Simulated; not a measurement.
**I(V) of Ta(110) / 3.5 Å vacuum / W(110)**

Wanted: I(V), the biased transmission and the potential profile of Ta(110) / 3.5 Å vacuum / W(110).

Program: an electronic-structure code. Level of theory: plane-wave DFT, PBE, PAW files; density and current solved under bias between two reservoirs (Landauer), atoms on ideal sites. Results are calculated unless marked as measured.

## 1. Starting point

The cell holds 23 atoms: 11 Ta and 12 W. Its edges and angles: a = 2.860 Å, b = 2.860 Å, c = 63.458 Å, α = 90.0°, β = 90.0°, γ = 109.5°. It derives from Ta and W. Regions: left lead, 11 atoms (11 Ta); right lead, 12 atoms (12 W). Vacuum lies along c.

## 2. The bias sweep

The density is solved on a 7×7 mesh with one point along the slab's normal, since vacuum closes the cell; the transmission takes a finer 16×16 mesh, because tunnelling weighs small parts of the zone. The current is taken at 300 K, and the energy step of 0.036 eV resolves that Fermi function; the density is filled with the wider smearing of 0.1 eV, which the coarser mesh needs. The outer part of each lead acts as a reservoir. Both signs of the bias are run because the two electrodes differ.

Input file input.yaml:

```yaml
crystal:
  lattice:
    - [1.65128, -2.3352625713, 0.0]
    - [1.65128, 2.3352625713, 0.0]
    - [0.0, 0.0, 63.4581749871]
  atoms:
    - { symbol: Ta, position: [0.0, 0.0, 0.1103088767] }
    - { symbol: Ta, position: [0.5, 0.5, 0.147108904] }
    - { symbol: Ta, position: [0.0, 0.0, 0.1839089313] }
    - { symbol: Ta, position: [0.5, 0.5, 0.2207089586] }
    - { symbol: Ta, position: [0.0, 0.0, 0.2575089859] }
    - { symbol: Ta, position: [0.5, 0.5, 0.2943090131] }
    - { symbol: Ta, position: [0.0, 0.0, 0.3311090404] }
    - { symbol: Ta, position: [0.5, 0.5, 0.3679090677] }
    - { symbol: Ta, position: [0.0, 0.0, 0.404709095] }
    - { symbol: Ta, position: [0.5, 0.5, 0.4415091223] }
    - { symbol: Ta, position: [0.0, 0.0, 0.4783091496] }
    - { symbol: W, position: [0.0, 0.0, 0.5334635879] }
    - { symbol: W, position: [0.5, 0.5, 0.5658479093] }
    - { symbol: W, position: [0.0, 0.0, 0.5982322307] }
    - { symbol: W, position: [0.5, 0.5, 0.6306165521] }
    - { symbol: W, position: [0.0, 0.0, 0.6630008735] }
    - { symbol: W, position: [0.5, 0.5, 0.6953851949] }
    - { symbol: W, position: [0.0, 0.0, 0.7277695163] }
    - { symbol: W, position: [0.5, 0.5, 0.7601538377] }
    - { symbol: W, position: [0.0, 0.0, 0.7925381591] }
    - { symbol: W, position: [0.5, 0.5, 0.8249224805] }
    - { symbol: W, position: [0.0, 0.0, 0.8573068019] }
    - { symbol: W, position: [0.5, 0.5, 0.8896911233] }
kpoints:
  mp_grid: { grid: [7, 7, 1] }
hamiltonian:
  xc: pbe
scf:
  occupations: { method: fermi_dirac, width: 0.1 }
  max_iter: 80
output:
  current_voltage:
    leads: [[4, 6], [16, 18]]
    bias: [0.3, -0.3, 0.6, -0.6]
    kmesh: [16, 16]
    de: 0.036
    electrode_ends: [10, 11]
  write_potential: true
  write_density: true
  volumetric_format: npy
  elf: true
```

Started as:

```bash
dft run input.yaml --threads 4 --pin off --max-ram 15360MiB --backend cpu --events-out ev --progress --plain --runs-dir out
```

Numbers of over 12 decimals in the logs are rounded to 6 here.

Log:

```text
Engine: dft, aarch64-unknown-linux-gnu
Pseudopotentials: kind: paw
Pseudopotential: Ta, paw, valence charge 13, recommended cutoff 420 eV (normal), Ta.paw
Pseudopotential: W, paw, valence charge 14, recommended cutoff 420 eV (normal), W.paw
Functional definition: PBE
  parameter kappa = 0.804
  parameter beta = 0.066725
  exchange = pbe_x(kappa = kappa, mu = beta*pi^2/3)
  correlation = pbe_c(beta = beta)
Crystal: 23 atoms, lattice volume = 489.411 Å³
Basis set: ecut = 420 eV, 9595 PW (Γ)
Bands: 187, of which v1, the nominal top of the filled ones, is band 156 counted from 1 (155 counted from 0)
Symmetry: 4 space group operations
Space group: Cmm2 (ITA 35), of the structure as read, at distance tolerance 7.9e-5 Å
k-points: 16 of 49
Non-local potential: Ta, projectors of the file, l = 0: 3, l = 1: 2, l = 2: 2, l = 3: 1
Non-local potential: W, projectors of the file, l = 0: 3, l = 1: 2, l = 2: 2, l = 3: 1
PAW form: soft (Blöchl's): semilocal exchange-correlation on the pseudo side does not see the compensation charge
PAW one-centre angular grid: Ta, 590 points (default); XC on 64 Gauss nodes
PAW one-centre angular grid: W, 590 points (default); XC on 64 Gauss nodes
Initial density: superposition of atomic densities (neutral atoms: chi_scale 0, normalization atom), corrected by the library's trained network
Initial wavefunctions: pseudopotential atomic-orbital guess
Functional: x = pbe(κ = 0.804, μ = 0.219515), c = pbe(β = 0.066725)
SCF iter   1: F=—  HF=-233869.069674 eV  |F-HF|=—  |Δ(HF+E_count)|=         —  Δρ=2.36e-2  dr2=1.57e3  ethr=1.77e-3  ⟨swp⟩=7.4  Hψ=12972  notcnv=0  defer=8
preconditioner: auto → LDOS  [metal: Δε(μ)=0.014 eV  Ē_g=4.618 eV  σ=0.100 eV  W_gap=0.03  n_scr=126 (ndim 8)  ℏωp=18.9 eV  f_vac=0.165  D(μ)=16.84/eV (n_scr^D=126)  β→1.0]
SCF iter   2: F=—  HF=-233866.733152 eV  |F-HF|=—  |Δ(HF+E_count)|=    2.34e0  Δρ=7.99e-3  dr2=8.76e1  ethr=1.77e-3  ⟨swp⟩=3.2  Hψ=3921  notcnv=0  defer=39
SCF iter   3: F=—  HF=-233866.580388 eV  |F-HF|=—  |Δ(HF+E_count)|=   1.53e-1  Δρ=1.44e-3  dr2=2.21e0  ethr=1.77e-3  ⟨swp⟩=1.4  Hψ=3476  notcnv=0  defer=15
SCF iter   4: F=—  HF=-233866.575511 eV  |F-HF|=—  |Δ(HF+E_count)|=   4.88e-3  Δρ=2.43e-4  dr2=4.24e-3  ethr=7.12e-4  ⟨swp⟩=1.2  Hψ=2976  notcnv=0  defer=25
SCF iter   5: F=—  HF=-233866.572915 eV  |F-HF|=—  |Δ(HF+E_count)|=   2.60e-3  Δρ=8.38e-5  dr2=1.69e-3  ethr=1.36e-6  ⟨swp⟩=2.6  Hψ=4184  notcnv=0  defer=25
SCF iter   6: F=—  HF=-233866.572915 eV  |F-HF|=—  |Δ(HF+E_count)|=   4.86e-7  Δρ=2.94e-5  dr2=2.41e-4  ethr=5.42e-7  ⟨swp⟩=1.3  Hψ=2973  notcnv=0  defer=25
SCF iter   7: F=—  HF=-233866.572909 eV  |F-HF|=—  |Δ(HF+E_count)|=   6.33e-6  Δρ=8.82e-6  dr2=3.15e-6  ethr=7.75e-8  ⟨swp⟩=2.1  Hψ=3615  notcnv=0  defer=25
SCF iter   8: F=—  HF=-233866.572857 eV  |F-HF|=—  |Δ(HF+E_count)|=   5.21e-5  Δρ=3.19e-6  dr2=5.10e-7  ethr=1.01e-9  ⟨swp⟩=3.4  Hψ=4691  notcnv=0  defer=26
SCF iter   9: F=-233866.572857 eV  HF=-233866.572857 eV  |F-HF|=5.56e-9  |Δ(HF+E_count)|=   1.18e-8  Δρ=7.86e-7  dr2=9.34e-9  ethr=3.22e-11  ⟨swp⟩=13.7  Hψ=9584  notcnv=0
SCF 1 converged in 9 iterations: F = -233866.572857 eV  dr2 = 9.34e-9
  greatest PAW one-centre occupation: 1.000 electrons in one spin orbital (limit 2), on the W atom at site 22 (counted from 0), in its partial waves of l = 0
bias +0 V, iteration  1: dr2 2.69e-1 eV, mean Fermi level 15.4468 eV
bias +0 V, iteration  2: dr2 9.54e-4 eV, mean Fermi level 15.4474 eV
bias +0 V, iteration  3: dr2 1.86e-4 eV, mean Fermi level 15.4477 eV
bias +0 V, iteration  4: dr2 6.84e-6 eV, mean Fermi level 15.4479 eV
bias +0 V, iteration  5: dr2 1.60e-6 eV, mean Fermi level 15.4481 eV
bias +0 V, iteration  6: dr2 3.95e-7 eV, mean Fermi level 15.4481 eV
bias +0 V, iteration  7: dr2 4.25e-8 eV, mean Fermi level 15.4482 eV
bias +0.3 V, iteration  1: dr2 1.15e2 eV, mean Fermi level 15.4145 eV
bias +0.3 V, iteration  2: dr2 1.10e1 eV, mean Fermi level 15.4314 eV
bias +0.3 V, iteration  3: dr2 2.19e-2 eV, mean Fermi level 15.4386 eV
bias +0.3 V, iteration  4: dr2 1.67e-4 eV, mean Fermi level 15.4389 eV
bias +0.3 V, iteration  5: dr2 2.05e-5 eV, mean Fermi level 15.4390 eV
bias +0.3 V, iteration  6: dr2 3.41e-6 eV, mean Fermi level 15.4390 eV
bias +0.3 V, iteration  7: dr2 2.67e-7 eV, mean Fermi level 15.4390 eV
bias +0.3 V, iteration  8: dr2 2.43e-8 eV, mean Fermi level 15.4390 eV
bias -0.3 V, iteration  1: dr2 4.47e-2 eV, mean Fermi level 15.4593 eV
bias -0.3 V, iteration  2: dr2 6.07e-4 eV, mean Fermi level 15.4596 eV
bias -0.3 V, iteration  3: dr2 1.63e-5 eV, mean Fermi level 15.4596 eV
bias -0.3 V, iteration  4: dr2 9.45e-6 eV, mean Fermi level 15.4595 eV
bias -0.3 V, iteration  5: dr2 4.39e-7 eV, mean Fermi level 15.4595 eV
bias -0.3 V, iteration  6: dr2 3.19e-8 eV, mean Fermi level 15.4595 eV
bias +0.6 V, iteration  1: dr2 4.90e-1 eV, mean Fermi level 15.4343 eV
bias +0.6 V, iteration  2: dr2 4.12e-2 eV, mean Fermi level 15.4337 eV
bias +0.6 V, iteration  3: dr2 1.53e-3 eV, mean Fermi level 15.4338 eV
bias +0.6 V, iteration  4: dr2 8.70e-5 eV, mean Fermi level 15.4338 eV
bias +0.6 V, iteration  5: dr2 5.88e-5 eV, mean Fermi level 15.4332 eV
bias +0.6 V, iteration  6: dr2 1.48e-6 eV, mean Fermi level 15.4334 eV
bias +0.6 V, iteration  7: dr2 2.92e-7 eV, mean Fermi level 15.4335 eV
bias +0.6 V, iteration  8: dr2 2.92e-8 eV, mean Fermi level 15.4335 eV
bias -0.6 V, iteration  1: dr2 4.13e-1 eV, mean Fermi level 15.4684 eV
bias -0.6 V, iteration  2: dr2 1.08e-2 eV, mean Fermi level 15.4682 eV
bias -0.6 V, iteration  3: dr2 3.99e-4 eV, mean Fermi level 15.4685 eV
bias -0.6 V, iteration  4: dr2 9.55e-5 eV, mean Fermi level 15.4682 eV
bias -0.6 V, iteration  5: dr2 1.22e-6 eV, mean Fermi level 15.4682 eV
bias -0.6 V, iteration  6: dr2 2.03e-7 eV, mean Fermi level 15.4683 eV
bias -0.6 V, iteration  7: dr2 3.41e-8 eV, mean Fermi level 15.4683 eV
transmission: 280 of 2774 steps passed
transmission: 555 of 2774 steps passed
[...]
transmission: 2774 of 2774 steps passed
WARN: The output density's exchange-correlation potential varies sharply where the density is thin. Do not read a vacuum level from v_tot or v_xc, or from such a field of the output density. On a cell that repeats whose density bears no net charge and no dipole along the vacuum's axis use v_es (v_loc + v_h of the components); under efield.dipole_correction with no amplitude use v_es + v_field, which holds any externa [...]
SCF converged after 9 iterations
Free energy (F): -233866.572857 eV
Harris-Foulkes:  -233866.572857 eV  (|F-HF|=5.56e-9)
Internal energy: -233865.880289 eV  (E = F + TS)
E sigma→0 (E₀):  -233866.226573 eV
Entropy (-TS):   -0.692568 eV (-30.112 meV/atom)
Fermi energy:    15.441207 eV
--- Per-component energies (eV) ---
  E_band       = -3769.407324
  E_kinetic    = 9418.041463
  E_local      = -425796.029245  (includes V_loc(G=0)·N_el)
  E_nonlocal   = 173.361143
  E_hartree    = 210139.775484
  E_xc         = -5600.253544
  E_vxc        = -5101.993251  (∫ρ·V_xc dr)
  E_paw        = -195113.147978  (= ΣΔE_a)
  E_vpaw       = -2742.349479  (= ΣTr[D̂ρ^β])
  E_aug_tail   = 0.000945  (compensation charges beyond the density's cutoff)
  E_ewald      = 172912.371445
  E_smearing   = -0.692568  (= −TS)
  E_closure    = -0.000000  (closes the sum)
  Σ components = -233866.572857   (vs F -233866.572857, Δ=0.00e0)
--- Band table (eV; the first three rows and the last of 16) ---
  k-point 0: bands = [... 152 lower, 15.4682, 15.6131, 15.7422, 15.7434, 15.8374, 15.9713, 15.9922, 16.0081, ... 27 higher]
  k-point 1: bands = [... 152 lower, 15.3843, 15.3981, 15.4156, 15.4538, 15.4821, 15.6431, 15.6628, 15.6941, ... 27 higher]
  k-point 2: bands = [... 152 lower, 14.9907, 15.0386, 15.0758, 15.1070, 15.1716, 15.2032, 15.2770, 15.2847, ... 27 higher]
  k-point 15: bands = [... 152 lower, 16.3075, 16.3521, 16.6385, 16.6763, 16.8330, 16.9018, 17.2344, 17.3433, ... 27 higher]
--- Current–voltage curve ---
  leads      : [4, 6] from 7.00 to 30.35 and [16, 18] from 33.85 to 56.46 Å, reservoirs outside 21.86 and 42.07
  electrodes : end at 30.35 and 33.85 Å
  density    : 286 bands, filled at a thermal energy of 1.000e-1 eV; current at 300 K
  bias (V)   current (A)   every other point   every other energy   edges, levels   drop (V)   electrons moved   misfit (meV)   iterations
        +0      0.0000e0            0.0000e0             0.0000e0        0.0000e0     +0.000            0.00e0           49.8   7
      +0.3     5.7973e-6           6.1751e-6            5.8092e-6       3.9432e-8     +0.239          -9.98e-5           62.0   8
      -0.3    -5.2676e-6          -4.9936e-6           -5.2718e-6       1.2602e-8     -0.242          -4.46e-4           48.1   6
      +0.6     1.1930e-5           1.3341e-5            1.1939e-5       1.2239e-8     +0.473          -1.39e-4           99.0   8
      -0.6    -1.1884e-5          -1.1368e-5           -1.1901e-5       4.8088e-8     -0.487          -1.45e-3           62.5   7
  At 0 V the conductance is 1.8180e-5 S, 2.3573e14 S/m².
```

Run time: 21 min. Hardware: 4 threads of Arm Neoverse V2, shared host; peak memory 4.5 GiB.

Numbers from this step:

```yaml
free_energy: -233866.5729 eV
energy_at_zero_smearing: -233866.2266 eV
fermi_energy: 15.44 eV
conductance_at_0_v: 2.36e14 S/m²
conductance_at_0_v_per_cell: 0.2346 G₀
current_at_0p3_v: 5.80e-6 A
voltage_drop_at_0p3_v: 0.2390 V
current_at_minus_0p3_v: -5.27e-6 A
voltage_drop_at_minus_0p3_v: -0.2419 V
current_at_0p6_v: 1.19e-5 A
voltage_drop_at_0p6_v: 0.4727 V
current_at_minus_0p6_v: -1.19e-5 A
voltage_drop_at_minus_0p6_v: -0.4873 V
cell_area: 7.712 Å²
i_v_at_the_lowest_positive_bias_per_cell: 0.2494 G₀
```

Cell area 7.712 Å². Table of current through one cell, I by bias:

```csv
bias (V),"current through one cell, I (μA)"
-0.600,-11.9
-0.300,-5.27
0.000,0
0.300,5.80
0.600,11.9
```

Curves for up to five of the biases; the window between the two Fermi levels is ±V/2. Transmission per spin, zone mean against energy, zero at the mean Fermi level; read off at these points:

```csv
energy (eV),0 V,0.3 V,-0.3 V,0.6 V,-0.6 V
-0.576,-,-,-,0.0962,0.325
-0.504,-,-,-,0.110,0.337
-0.396,-,0.177,0.296,0.106,0.301
-0.324,-,0.170,0.300,0.134,0.314
-0.252,0.225,0.170,0.270,0.162,0.331
-0.180,0.222,0.185,0.262,0.195,0.298
-0.108,0.234,0.214,0.229,0.226,0.260
-0.072,0.224,0.250,0.222,0.219,0.259
0.000,0.221,0.267,0.220,0.247,0.225
0.072,0.265,0.243,0.210,0.307,0.228
0.180,0.255,0.297,0.265,0.329,0.224
0.252,0.291,0.322,0.267,0.338,0.239
0.324,-,0.344,0.250,0.330,0.248
0.396,-,0.327,0.279,0.323,0.199
0.504,-,-,-,0.322,0.194
0.576,-,-,-,0.330,0.190
```

Table of open channels of the leads at 0 V, zone mean by energy, zero at the Fermi level:

```csv
energy (eV),channels left,channels right
-0.288,2.08,0.945
-0.252,2.14,0.883
-0.216,2.05,0.852
-0.180,1.97,0.852
-0.144,2.00,0.828
-0.108,2.00,0.891
-0.072,1.95,0.906
-0.036,1.86,0.922
0.000,1.71,0.961
0.036,1.68,1.12
0.072,1.63,1.18
0.108,1.62,1.12
0.144,1.52,1.17
0.180,1.52,1.15
0.216,1.44,1.17
0.252,1.38,1.33
0.288,1.40,1.40
```

Table of Hartree potential energy less that at 0 V, planar mean by z:

```csv
z (Å),0.3 V (eV),-0.3 V (eV),0.6 V (eV),-0.6 V (eV)
2.5,0.0697,-0.0692,0.142,-0.141
5.0,0.136,-0.135,0.276,-0.273
7.5,0.140,-0.139,0.284,-0.280
10.0,0.140,-0.138,0.285,-0.279
12.5,0.140,-0.138,0.285,-0.277
15.0,0.134,-0.132,0.272,-0.266
17.5,0.127,-0.125,0.257,-0.254
20.0,0.117,-0.119,0.237,-0.242
22.5,0.113,-0.117,0.221,-0.237
25.0,0.110,-0.118,0.215,-0.241
27.5,0.106,-0.118,0.203,-0.240
30.0,0.0905,-0.0908,0.164,-0.166
32.5,0.0325,-0.0218,0.0547,-0.00385
35.0,-0.0654,0.0693,-0.133,0.145
37.5,-0.0897,0.0899,-0.180,0.187
40.0,-0.123,0.123,-0.242,0.246
42.5,-0.127,0.122,-0.253,0.244
45.0,-0.137,0.138,-0.273,0.274
47.5,-0.146,0.147,-0.290,0.292
50.0,-0.154,0.154,-0.305,0.306
52.5,-0.157,0.158,-0.310,0.314
55.0,-0.157,0.159,-0.312,0.317
57.5,-0.160,0.161,-0.316,0.320
60.0,-0.109,0.110,-0.217,0.218
62.5,-0.0343,0.0347,-0.0675,0.0670
```

ELF in the ca plane at fractional y = 0.000, with atoms of Ta and W within 0.2 Å of it. It is the smooth field of the valence electrons, not physical close to the nuclei.

Ten even steps from '0' (0.09) to '9' (0.70), each cell a mean:
```
63496594365456449569512127948735545349568345
64269962464346426996112213898335435426995255
56323323664345632442123322343355435542333464
57643346764345664433334445544565445664345665
56532235664345653332233333433465445653334565
55237742464346524774113212575245435533663354
63389893365456438899312215989535445338897345
63592195365467459129612128706735555359139445
```
Columns run along c (16.0 Å, from fractional 0.38 to 0.63 of the cell), rows up along a (2.9 Å). Atoms in or near the plane, at fractional coordinates: Ta at (0.40, 0.00), Ta at (0.48, 0.00), W at (0.53, 0.00), W at (0.60, 0.00).

Valence density in the ca plane at fractional y = 0.000, with atoms of Ta and W within 0.2 Å of it. It is the smooth field of the valence electrons, not physical close to the nuclei.

Ten even steps from '0' (0.1 e/Å³) to '9' (5.1 e/Å³), each cell a mean:
```
00158861000000016885100003899410000027996100
00025520000000002552000001464100000013652000
00001100000000000110000000111000000000110000
00000000000000000000000000000000000000000000
00000000000000000000000000000000000000000000
00013310000000001331000000232100000001331000
00147741000000014774100002797300000015984100
00167772000000027776100004989510000028997100
```
Columns run along c (16.0 Å, from fractional 0.38 to 0.63 of the cell), rows up along a (2.9 Å). Atoms in or near the plane, at fractional coordinates: Ta at (0.40, 0.00), Ta at (0.48, 0.00), W at (0.53, 0.00), W at (0.60, 0.00).

Electrostatic potential energy in the ca plane at fractional y = 0.000, with atoms of Ta and W within 0.2 Å of it. With pseudopotentials it is smooth inside the atoms' cores, unlike the true potential.

Ten even steps from '0' (-55 eV) to '9' (18 eV), each cell a mean:
```
99730037999999973003799985101489999962003799
99864468999999985446899997434699999985335899
99987789999999998778999999877899999998778999
99999999999999999999999999999999999999999999
99998899999999999889999999888999999999889999
99976578999999987567899998656899999987557999
99741147999999974114799986212589999973114799
99730026999999962002699984000389999861002699
```
Columns run along c (16.0 Å, from fractional 0.38 to 0.63 of the cell; values clipped at the 3rd and 97th percentile), rows up along a (2.9 Å). Atoms in or near the plane, at fractional coordinates: Ta at (0.40, 0.00), Ta at (0.48, 0.00), W at (0.53, 0.00), W at (0.60, 0.00).

The biased cycles converged, and the potential of a lead differs from one period to the next by at most 99 meV, more than the few hundredths of an eV wanted.

By hand: at 0.6 V the transmission averages 0.258 per spin between −V/2 and V/2, so I ≈ G0 T V = 7.748×10⁻⁵ S × 0.258 × 0.6 V = 1.2e-5 A, against 1.2e-5 A from the program's sum.

## 3. Slope of the curve

This step: plane-wave DFT, PBE, PAW files; density and current solved under bias between two reservoirs (Landauer), differences of the sweep.

dI/dV by differences against bias:

```csv
bias (V),dI/dV by differences (G0 a cell)
-0.450,0.285
-0.150,0.227
0.150,0.249
0.450,0.264
```

Rectification, by row:

```csv
|V| (V),I(+V) / |I(-V)|
0.3,1.101
0.6,1.004
```

## 4. Results

```json
{"conductance at 0 V": "2.4e14 S/m²", "current density at -0.6 V": "-1.54e14 A/m²", "current density at -0.3 V": "-6.83e13 A/m²", "current density at 0.3 V": "7.52e13 A/m²", "current density at 0.6 V": "1.55e14 A/m²", "voltage drop at 0.6 V": "0.473 V"}
```

What this shows: The junction passes 1.5e14 A/m² at 0.6 V and has a conductance of 2.4e14 S/m² at 0 V. With 0.23 G0 per surface cell the junction lies between tunnelling and contact. 78.8 % of the bias falls between the cuts in the two leads at 0.6 V, the rest at the reservoirs. From 0.3 to 0.6 V in size, I/V changes by a factor of 1.0 on the positive branch (near linear) and 1.1 on the negative one (near linear). At ±0.6 V the two directions differ by 0.38 % (17 % on the half mesh), too little to show a rectification. The leads' potential fails to repeat by up to 99 meV, more than the few hundredths of an eV wanted. On every other k-point the current differs by up to 12 % (at 0.6 V), so the mesh isn't converged. Spin-orbit coupling is left out, which matters for Ta and W. W(110) is stretched by 4.4 % in plane to fit Ta(110), at its own atomic volume.

[Logs are printed without paths, hosts, clocks, repeated set-up lines and the standing remarks that a program may print on its own settings, such as how far it seeks lower states.]

[Hosts, paths, dates, database ids (printed as entryN), source tags and the programs' standing remarks are cut or masked in the printed files.]
